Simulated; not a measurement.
## TaAg2 (built on the sites of a database entry of NbAu2): vibrational entropy S against temperature, fitted and tested on a withheld row

System: TaAg2 (built on the sites of a database entry of NbAu2), 1 Ta and 2 Ag in the cell, space group P6/mmm. Cell as run: a = 4.624, b = 4.624, c = 2.691 Å, angles 90.0, 90.0, 120.0°, 3 atoms. From the study “TaAg2 (built on the sites of a database entry of NbAu2): phonons and vibrational spectra”.

Method: DFT PBEsol, scalar-relativistic, plane waves, PAW. Settings shared by all rows: cutoff 420 eV, 12×12×16 k-mesh, 3×3×4 q-mesh, Methfessel-Paxton occupations, smearing width 0.2 eV. The phonon runs are without spin polarisation, although the cell has an odd electron count. Spin-orbit coupling is left out, which can matter for the heavy elements here. The starting cell was built on a prototype and not taken from a measurement, so the phase need not exist. These are harmonic frequencies at zero temperature: anharmonic shifts, linewidths and thermal expansion are left out.

Harmonic thermodynamic functions per atom, from the density of states. Interpolated from a 3×3×4 q mesh.

Results; the value marked ? is withheld:

```
temperature (K)  vibrational entropy S (J/mol-atom/K)
              0                                  0.00
             50                                  4.18
            100                                 13.62
            200                                 28.01
            300                                 37.51
            400                                     ?
            500                                 49.94
            600                                 54.43
            700                                 58.24
            800                                 61.55
            900                                 64.47
           1000                                 67.09
```

**Question.** Fit the rows given and predict the vibrational entropy S at temperature = 400 K.

**Law.** At high temperature the harmonic entropy is S = 3R [ln(T/θ₀) + 1] + b/T², with kθ₀ the geometric mean of ħω, so S − 3R ln T is a straight line in 1/T² (3R = 24.943 J/(mol K), T in K). Only rows from 300 K up are used. In symbols, S − 3R ln T = c0 + c1 (10⁴/T²), with vibrational entropy S in J/mol-atom/K.

**Fit.** Least squares on 7 rows: the means are 0.0338953 for 10⁴/T² and -105.105 for S − 3R ln T; the sums about the means are Sxx = 0.00758787 and Sxy = 0.0339132. So c1 = Sxy/Sxx = 4.4694 and c0 = -105.105 − c1 × 0.0338953 = -105.257.

```csv
temperature (K),10⁴/T²,S − 3R ln T,computed,fit,computed − fit
300,0.11111,-104.7617,37.51,37.511,-0.001
500,0.04,-105.0735,49.94,49.935,0.005
600,0.027778,-105.1312,54.43,54.428,0.002
700,0.020408,-105.1662,58.24,58.240,0.000
800,0.015625,-105.1869,61.55,61.550,0.000
900,0.012346,-105.2049,64.47,64.473,-0.003
1000,0.01,-105.2129,67.09,67.091,-0.001
```

The intercept is 3R (1 − ln θ₀), so θ₀ = exp(1 − c0/3R) = 185 K, or 129 cm⁻¹.

**Prediction.** At temperature = 400 K, 10⁴/T² = 0.0625, the fit gives S − 3R ln T = -104.9777, so the law predicts 44.470 J/mol-atom/K. The computed value is 44.47 J/mol-atom/K, within one unit of its last digit of the prediction. The row lies between fitted rows, so this is an interpolation.

Run time: 5.8 min on 8 threads of Intel Xeon Platinum 8488C (Sapphire Rapids), shared host (DFPT phonons, PBEsol, TaAg2, 3 atoms, k-mesh 12×12×16, cutoff 420 eV, q-mesh 3×3×4).

[Logs are printed without paths, hosts, clocks, repeated set-up lines and the standing remarks that a program may print on its own settings, such as how far it seeks lower states.]

[Hosts, paths, dates, database ids (printed as entryN), source tags and the programs' standing remarks are cut or masked in the printed files.]
